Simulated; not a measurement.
# AlN/LiF: band offsets and transmission through a thin layer

Aim: the band alignment of AlN/LiF and what a thin layer of the second crystal passes. The lead is AlN rock salt(001) and the layer set into it LiF rock salt(001), on a common net of side 2.878 Å (+0.0 % and +0.0 % against typed lattice constants near PBE's). Layer spacings come from each crystal relaxed along the normal on that net, and the joins take the mean spacing. The first steps treat the bulk crystals alone.

Main program and level: unnamed code; PBE DFT, plane waves, PAW files, in the first sound run; inputs show where later runs differ.

Most raw output is cut from this account.

The structure was built from a prototype and need not be the compound's stable phase.

## 1. Starting point

The structure is cubic, space group Fm-3m (No. 225). The conventional cell has a = 4.070 Å, b = 4.070 Å, c = 4.070 Å, α = 90.00°, β = 90.00°, γ = 90.00°. Nearest to F lie 6 Li at 2.03 to 2.04 Å. Nearest to Li lie 6 F at 2.03 to 2.04 Å. Farther neighbours and most contacts between anions are not listed.

## 2. Relaxing along the normal, crystal LiF rock salt(001)

The crystal is held to the common net and relaxed along the normal.

Input file input.yaml:

```yaml
crystal:
  lattice:
    - [2.878, 0.0, 0.0]
    - [0.0, 2.878, 0.0]
    - [0.0, 0.0, 4.0699253572]
  atoms:
    - { symbol: F, position: [0.0, 0.0, 0.0] }
    - { symbol: Li, position: [0.5, 0.5, 0.0] }
    - { symbol: F, position: [0.5, 0.5, 0.5] }
    - { symbol: Li, position: [0.0, 0.0, 0.5] }
kpoints:
  mp_grid: { grid: [8, 8, 6] }
scf:
  occupations: { method: fixed }
  max_iter: 120
hamiltonian:
  xc: pbe
output: {}
relax:
  f_tol: 0.01
  max_steps: 40
  cell: { fix: [a, b, angles] }
```

Command:

```
$ dft run input.yaml --threads 4 --pin off --max-ram 10240MiB --backend cpu --events-out ev --progress --plain --runs-dir out
```

Elapsed: 4.6 s, on 4 threads of AMD EPYC 7R43, shared host; peak memory 0.37 GiB; 10 s of CPU time.

Little changed from the start: no atom moved by 0.005 Å and no cell edge by 0.1 %.

This step gave:

* free energy: -2032.3415 eV
* Fermi energy: 0.7596 eV
* pressure: -0.04831 GPa

## 3. Band edges, crystal LiF rock salt(001)

The band edges of this cell are searched, off the mesh as well.

Edit input.yaml of step 2 so:

```diff
@@ -4,3 +4,3 @@
     - [0.0, 2.878, 0.0]
-    - [0.0, 0.0, 4.0699253572]
+    - [0.0, 0.0, 4.0667007901]
   atoms:
@@ -12,2 +12,3 @@
   mp_grid: { grid: [8, 8, 6] }
+  band_path: { path: [VBM, CBM], npoints: 24 }
 scf:
@@ -17,6 +18,7 @@
   xc: pbe
-output: {}
-relax:
-  f_tol: 0.01
-  max_steps: 40
-  cell: { fix: [a, b, angles] }
+output:
+  eigenvalues: true
+checkpoint:
+  write: LiF.run
+  compress: false
+  write_wavefunctions: false
```

Wall time 2.6 s (4 threads); peak memory 0.34 GiB.

This step gave:

```yaml
free_energy: -2032.3411 eV
fermi_energy: 0.7593 eV
gap_on_the_k_mesh: 8.823 eV
gap_on_path: 8.823 eV, by band count; negative where bands overlap
edge_places_on_path: 0, 0.2502 1/A along the path
```

Electronic bands along the path, in eV, zero at the Fermi level (highest filled level under fixed occupations); # counts the bands kept:

```
  point     #3     #4     #5    #6
    VBM  -0.90  -0.22  -0.07  0.00
halfway  -0.94  -0.06  -0.02  0.00
    CBM  -0.95   0.00   0.00  0.00
```

The searched edges give 8.82 eV, as on the mesh.

## 4. Relaxing along the normal, crystal AlN rock salt(001)

System of this step: AlN. The structure is cubic, space group Fm-3m (No. 225). The conventional cell has a = 4.070 Å, b = 4.070 Å, c = 4.070 Å, α = 90.00°, β = 90.00°, γ = 90.00°. Nearest to N lie 6 Al at 2.03 to 2.04 Å. Nearest to Al lie 6 N at 2.03 to 2.04 Å. Farther neighbours and most contacts between anions are not listed.

Input file input.yaml:

```yaml
crystal:
  lattice:
    - [2.878, 0.0, 0.0]
    - [0.0, 2.878, 0.0]
    - [0.0, 0.0, 4.0699253572]
  atoms:
    - { symbol: "N", position: [0.0, 0.0, 0.0] }
    - { symbol: Al, position: [0.5, 0.5, 0.0] }
    - { symbol: "N", position: [0.5, 0.5, 0.5] }
    - { symbol: Al, position: [0.0, 0.0, 0.5] }
kpoints:
  mp_grid: { grid: [8, 8, 6] }
scf:
  occupations: { method: fixed }
  max_iter: 120
hamiltonian:
  xc: pbe
output: {}
relax:
  f_tol: 0.01
  max_steps: 40
  cell: { fix: [a, b, angles] }
```

Elapsed: 2.7 s, on 4 threads; peak memory 0.36 GiB; 8.3 s of CPU time.

Little changed from the start: no atom moved by 0.005 Å and no cell edge by 0.1 %.

This step gave:

- free energy: -1847.8332 eV
- Fermi energy: 10.95 eV
- pressure: 0.03476 GPa

## 5. Band edges, crystal AlN rock salt(001)

The band edges of the next crystal.

Edit input.yaml of step 4 so:

```diff
@@ -4,3 +4,3 @@
     - [0.0, 2.878, 0.0]
-    - [0.0, 0.0, 4.0699253572]
+    - [0.0, 0.0, 4.0708707662]
   atoms:
@@ -12,2 +12,3 @@
   mp_grid: { grid: [8, 8, 6] }
+  band_path: { path: [VBM, CBM], npoints: 24 }
 scf:
@@ -17,6 +18,7 @@
   xc: pbe
-output: {}
-relax:
-  f_tol: 0.01
-  max_steps: 40
-  cell: { fix: [a, b, angles] }
+output:
+  eigenvalues: true
+checkpoint:
+  write: AlN.run
+  compress: false
+  write_wavefunctions: false
```

Run time: 2.2 s. Hardware: 4 threads; peak memory 0.31 GiB; 6.5 s of CPU time.

This step gave:

```yaml
free_energy: -1847.8328 eV
gap_on_the_k_mesh: 4.435 eV
gap_on_path: 4.435 eV, by band count; negative where bands overlap
edge_places_on_path: 0, 1.544 1/A along the path
```

The electronic bands at the labelled points (eV, zero at the Fermi level (highest filled level under fixed occupations); v1 is the highest filled band, c1 the lowest empty one):

```
  point     v4     v3     v2     v1    c1    c2    c3     c4
    VBM  -2.74   0.00   0.00   0.00  4.44  5.32  5.38  12.04
halfway  -3.86  -3.79  -1.59  -1.59  7.46  7.50  7.90  10.59
    CBM  -2.75  -2.75  -2.74  -2.74  4.43  4.43  5.32   5.32
```

The searched edges give 4.43 eV, as on the mesh.

## 6. Transmission through the layer, stack AlN 9 / LiF 1, barrier thickness 2.03 Å

This step: PBE DFT, plane waves, PAW files; ballistic transmission by layer matching, the first crystal as both leads.

System of this step: AlN (9) / LiF (1). The cell holds 20 atoms: 9 N, 9 Al, 1 F and 1 Li. Cell: a = 2.878 Å, b = 2.878 Å, c = 20.352 Å, α = 90.0°, β = 90.0°, γ = 90.0°. Regions: 0: AlN, 18 atoms (9 N and 9 Al); 1: LiF, 2 atoms (1 F and 1 Li). The structure's axis is c.

The layer is set into the first crystal, whose middle serves as both leads. T(E) is solved over a window about the lead's gap, at the wavevectors (0, 0) and (0.5, 0.5).

Input file input.yaml:

```yaml
crystal:
  lattice:
    - [2.878, 0.0, 0.0]
    - [0.0, 2.878, 0.0]
    - [0.0, 0.0, 20.352268843]
  atoms:
    - { symbol: "N", position: [0.0, 0.0, 0.0] }
    - { symbol: Al, position: [0.5, 0.5, 0.0] }
    - { symbol: "N", position: [0.5, 0.5, 0.1000102445] }
    - { symbol: Al, position: [0.0, 0.0, 0.1000102445] }
    - { symbol: "N", position: [0.0, 0.0, 0.200020489] }
    - { symbol: Al, position: [0.5, 0.5, 0.200020489] }
    - { symbol: "N", position: [0.5, 0.5, 0.3000307335] }
    - { symbol: Al, position: [0.0, 0.0, 0.3000307335] }
    - { symbol: "N", position: [0.0, 0.0, 0.400040978] }
    - { symbol: Al, position: [0.5, 0.5, 0.400040978] }
    - { symbol: "N", position: [0.5, 0.5, 0.5000512225] }
    - { symbol: Al, position: [0.0, 0.0, 0.5000512225] }
    - { symbol: "N", position: [0.0, 0.0, 0.600061467] }
    - { symbol: Al, position: [0.5, 0.5, 0.600061467] }
    - { symbol: "N", position: [0.5, 0.5, 0.7000717115] }
    - { symbol: Al, position: [0.0, 0.0, 0.7000717115] }
    - { symbol: "N", position: [0.0, 0.0, 0.800081956] }
    - { symbol: Al, position: [0.5, 0.5, 0.800081956] }
    - { symbol: F, position: [0.5, 0.5, 0.900040978] }
    - { symbol: Li, position: [0.0, 0.0, 0.900040978] }
kpoints:
  mp_grid: { grid: [8, 8, 1] }
scf:
  occupations: { method: fixed }
  max_iter: 120
hamiltonian:
  xc: pbe
output:
  eigenvalues: true
  transmission:
    leads: [[8, 10]]
    kpoints: [[0.0, 0.0], [0.5, 0.5]]
    e_range: [-1.5, 6.4]
    de: 0.1
  write_potential: true
  write_density: true
  volumetric_format: npy
```

Run time: 8.8 s. Hardware: 4 threads; peak memory 0.63 GiB; 33 s of CPU time.

A gap read on the k-mesh alone can miss the band edges.

Numbers from this step:

- free energy: -9330.5319 eV
- Fermi energy: 10.41 eV
- gap on the k-mesh: 3.873 eV
- potential step in the lower lead: 0.8 meV
- slowest decay in the lead, at its filling level: 0.3164 Å⁻¹

One spin. The transmission, mean over the listed wavevectors by energy, zero at the highest filled level on the SCF mesh:

energy (eV), transmission, mean over the listed wavevectors and a bar:
```
  -1.5000      0.113 ####
  -1.3000      0.108 ####
  -1.0000      0.095 ####
  -0.8000      0.083 ###
  -0.5000      0.061 ##
  -0.3000      0.043 ##
   0.0000      0.010 
   0.2000      0.000 
   0.5000      0.000 
   0.7000      0.000 
   1.0000      0.000 
   1.2000      0.000 
   1.5000      0.000 
   1.7000      0.000 
   2.0000      0.000 
   2.2000      0.000 
   2.5000      0.000 
   2.7000      0.000 
   3.0000      0.000 
   3.2000      0.000 
   3.5000      0.000 
   3.7000      0.000 
   4.0000      0.000 
   4.2000      0.000 
   4.5000      0.000 
   4.6000      0.576 #######################
   4.7000      0.542 #####################
   5.0000      0.426 #################
   5.2000      0.390 ###############
   5.5000      0.757 ##############################
   5.7000      0.668 ##########################
   6.0000      0.557 ######################
   6.2000      0.496 ####################
```

Lower lead, k parallel (0, 0); values up to 1.5 1/Å, a degenerate pair printed once or twice; energies at which all values exceed this have no row. The Im kz of the slowest decaying states by energy, zero at the highest filled level on the SCF mesh:

```
energy (eV)  decay 1 (Å⁻¹)  decay 2 (Å⁻¹)  decay 3 (Å⁻¹)  decay 4 (Å⁻¹)
     -1.500          0.910           1.37              -              -
     -1.000          0.872           1.32              -              -
     -0.500          0.833           1.26              -              -
      0.000          0.792           1.21              -              -
      0.500          0.180          0.306          0.749           1.15
      1.000          0.252          0.430          0.703           1.09
      1.500          0.295          0.509          0.653           1.03
      2.000          0.320          0.564          0.599          0.962
      2.500          0.333          0.539          0.605          0.889
      3.000          0.333          0.470          0.634          0.809
      3.500          0.322          0.387          0.656          0.721
      4.000          0.278          0.299          0.619          0.671
      4.500         0.0539          0.258          0.497          0.680
      5.000           0.19          0.332          0.685              -
      5.500          0.685              -              -              -
      6.000          0.681              -              -              -
```

Lower lead, k parallel (0.5, 0.5); values up to 1.5 1/Å, a degenerate pair printed once or twice; energies at which all values exceed this have no row. Im kz of the slowest decaying states against energy, zero at the highest filled level on the SCF mesh:

```
energy (eV)  decay 1 (Å⁻¹)  decay 2 (Å⁻¹)
      -1.50          0.311          0.368
      -1.20          0.337          0.393
      -1.00          0.351          0.406
      -0.70          0.369          0.420
      -0.40          0.382          0.431
      -0.10          0.392          0.437
       0.00          0.395          0.438
       0.10          0.397          0.439
       0.40          0.403          0.440
       0.70          0.406          0.438
       1.00          0.406          0.434
       1.20          0.405          0.429
       1.50          0.402          0.420
       1.80          0.397          0.409
       2.00          0.393          0.400
       2.30          0.383          0.384
       2.60          0.364          0.374
       2.90          0.341          0.361
       3.10          0.323          0.351
       3.40          0.292          0.333
       3.70          0.255          0.313
       3.90          0.224          0.298
       4.20          0.163          0.271
       4.50         0.0389          0.238
       4.80          0.198              -
       5.00          0.163              -
       5.30         0.0832              -
       5.60              -              -
       5.90              -              -
       6.10              -              -
       6.40              -              -
```

At the listed wavevectors the lead's channels close after +0.00 eV and open again at +4.60 eV (grid energies). At +4.80 eV, 0.2 eV over the upper of these grid energies, the mean transmission is 0.50, and at -0.20 eV it is 0.033. In the worse lead the potential repeats within 0.8 meV, which the program lets pass.

## 7. T(E) of the stack, stack AlN 9 / LiF 3, barrier thickness 6.1 Å

System of this step: AlN (9) / LiF (3). The cell holds 24 atoms: 9 N, 9 Al, 3 F and 3 Li. Cell: a = 2.878 Å, b = 2.878 Å, c = 24.419 Å, α = 90.0°, β = 90.0°, γ = 90.0°. Regions: 0: AlN, 18 atoms (9 N and 9 Al); 1: LiF, 6 atoms (3 F and 3 Li). The structure's axis is c.

A thicker layer on the same net, with the same lead.

Input file input.yaml:

```yaml
crystal:
  lattice:
    - [2.878, 0.0, 0.0]
    - [0.0, 2.878, 0.0]
    - [0.0, 0.0, 24.418969633]
  atoms:
    - { symbol: "N", position: [0.0, 0.0, 0.0] }
    - { symbol: Al, position: [0.5, 0.5, 0.0] }
    - { symbol: "N", position: [0.5, 0.5, 0.0833546793] }
    - { symbol: Al, position: [0.0, 0.0, 0.0833546793] }
    - { symbol: "N", position: [0.0, 0.0, 0.1667093586] }
    - { symbol: Al, position: [0.5, 0.5, 0.1667093586] }
    - { symbol: "N", position: [0.5, 0.5, 0.250064038] }
    - { symbol: Al, position: [0.0, 0.0, 0.250064038] }
    - { symbol: "N", position: [0.0, 0.0, 0.3334187173] }
    - { symbol: Al, position: [0.5, 0.5, 0.3334187173] }
    - { symbol: "N", position: [0.5, 0.5, 0.4167733966] }
    - { symbol: Al, position: [0.0, 0.0, 0.4167733966] }
    - { symbol: "N", position: [0.0, 0.0, 0.5001280759] }
    - { symbol: Al, position: [0.5, 0.5, 0.5001280759] }
    - { symbol: "N", position: [0.5, 0.5, 0.5834827552] }
    - { symbol: Al, position: [0.0, 0.0, 0.5834827552] }
    - { symbol: "N", position: [0.0, 0.0, 0.6668374346] }
    - { symbol: Al, position: [0.5, 0.5, 0.6668374346] }
    - { symbol: F, position: [0.5, 0.5, 0.7501494219] }
    - { symbol: Li, position: [0.0, 0.0, 0.7501494219] }
    - { symbol: F, position: [0.0, 0.0, 0.8334187173] }
    - { symbol: Li, position: [0.5, 0.5, 0.8334187173] }
    - { symbol: F, position: [0.5, 0.5, 0.9166880127] }
    - { symbol: Li, position: [0.0, 0.0, 0.9166880127] }
kpoints:
  mp_grid: { grid: [8, 8, 1] }
scf:
  occupations: { method: fixed }
  max_iter: 120
hamiltonian:
  xc: pbe
output:
  eigenvalues: true
  transmission:
    leads: [[8, 10]]
    kpoints: [[0.0, 0.0], [0.5, 0.5]]
    e_range: [-1.5, 6.4]
    de: 0.1
  write_potential: true
  write_density: true
  volumetric_format: npy
  elf: true
```

Wall time 14 s (4 threads); peak memory 0.77 GiB; 48 s of CPU time.

This step gave:

```
free energy                      : -11362.9313 eV
Fermi energy                     : 9.753 eV
gap on the k-mesh                : 3.712 eV
potential step in the lower lead : 0.2 meV
```

One spin. Transmission, mean over the listed wavevectors against energy, zero at the highest filled level on the SCF mesh:

energy (eV), transmission, mean over the listed wavevectors and a bar:
```
    -1.50      0.000 
    -1.20      0.000 
    -1.00      0.000 
    -0.70      0.000 
    -0.40      0.000 
    -0.10      0.000 
     0.00      0.000 
     0.10      0.000 
     0.40      0.000 
     0.70      0.000 
     1.00      0.000 
     1.20      0.000 
     1.50      0.000 
     1.80      0.000 
     2.00      0.000 
     2.30      0.000 
     2.60      0.000 
     2.90      0.000 
     3.10      0.000 
     3.40      0.000 
     3.70      0.000 
     3.90      0.000 
     4.20      0.000 
     4.50      0.000 
     4.80      0.489 ##############################
     5.00      0.079 #####
     5.30      0.084 #####
     5.50      0.494 ##############################
     5.60      0.433 ##########################
     5.90      0.318 ###################
     6.10      0.291 ##################
     6.40      0.296 ##################
```

Valence density in the ca plane at fractional y = 0.000, with atoms of N and Al and Li and F within 0.2 Å of it. It is the smooth field of the valence electrons, not physical close to the nuclei.

Ten steps, logarithmic in the rise over the least value, from '0' (0 e/Å³) to '9' (11 e/Å³), each cell a mean:
```
75310012467753200023577531586125897315862257
53211112345542111112455421131013564201321235
32111111123321111111233210000001221000000123
21111211112211112111122110000000000000000012
21111211122211112111222210000000110000000112
43211111234432111112344320010002443100100134
64310012356653210123566531464124785213641246
75310002467763200024677632697226997316973357
```
Columns run along c (16.0 Å, from fractional 0.34 to 1.00 of the cell), rows up along a (2.9 Å). Atoms in or near the plane, at fractional coordinates: N at (0.00, 0.00), Al at (0.42, 0.00), N at (0.50, 0.00), Al at (0.58, 0.00), N at (0.67, 0.00), Li at (0.75, 0.00), F at (0.83, 0.00), Li at (0.92, 0.00).

ELF in the ca plane at fractional y = 0.000, with atoms of N and Al and Li and F within 0.2 Å of it. It is the smooth field of the valence electrons, not physical close to the nuclei.

Ten even steps from '0' (0.11 × 1e-1) to '9' (9.83 × 1e-1), each cell a mean:
```
68720004774587300047855871496048778504961586
76410002577774100025778761010026777300100478
53111111245531111111455520000002443100000245
21001110012210011100122210000000000000000012
32011110123320011101234310000001221000000123
75211111367753111113677640000014665200000367
77510003776786200036877861253037777501630587
48720005872388300048722771698148657606971584
```
Columns run along c (16.0 Å, from fractional 0.34 to 1.00 of the cell), rows up along a (2.9 Å). Atoms in or near the plane, at fractional coordinates: N at (0.00, 0.00), Al at (0.42, 0.00), N at (0.50, 0.00), Al at (0.58, 0.00), N at (0.67, 0.00), Li at (0.75, 0.00), F at (0.83, 0.00), Li at (0.92, 0.00).

Electrostatic potential energy in the ca plane at fractional y = 0.000, with atoms of N and Al and Li and F within 0.2 Å of it. With pseudopotentials it is smooth inside the atoms' cores, unlike the true potential.

Ten even steps from '0' (-44 eV) to '9' (11 eV), each cell a mean:
```
04876886883028868877840168778778600587787688
68987667998689976678986799866689976898766799
99999889999999998889999999988899999999888999
99999999999999999999999999999999999999999999
99999999999999999999999999999999999999999999
89998778999899987789998999877789998999777899
26986776895258877768972489767679833798677789
02877887871017868877830058689778500387798787
```
Columns run along c (16.0 Å, from fractional 0.00 to 0.66 of the cell; values clipped at the 3rd and 97th percentile), rows up along a (2.9 Å). Atoms in or near the plane, at fractional coordinates: Al at (0.08, 0.00), N at (0.17, 0.00), Al at (0.25, 0.00), N at (0.33, 0.00), Al at (0.42, 0.00), N at (0.50, 0.00), Al at (0.58, 0.00).

At the listed wavevectors the lead's channels close after +0.00 eV and open again at +4.60 eV (grid energies). At +4.80 eV, 0.2 eV over the upper of these grid energies, the mean transmission is 0.49, and at -0.20 eV it is 4.0e-5. In the worse lead the potential repeats within 0.2 meV, which the program lets pass.

(Part 1 of 3 ends here.)

[Logs are printed without paths, hosts, clocks, repeated set-up lines and the standing remarks that a program may print on its own settings, such as how far it seeks lower states.]

[Hosts, paths, dates, database ids (printed as entryN), source tags and the programs' standing remarks are cut or masked in the printed files.]
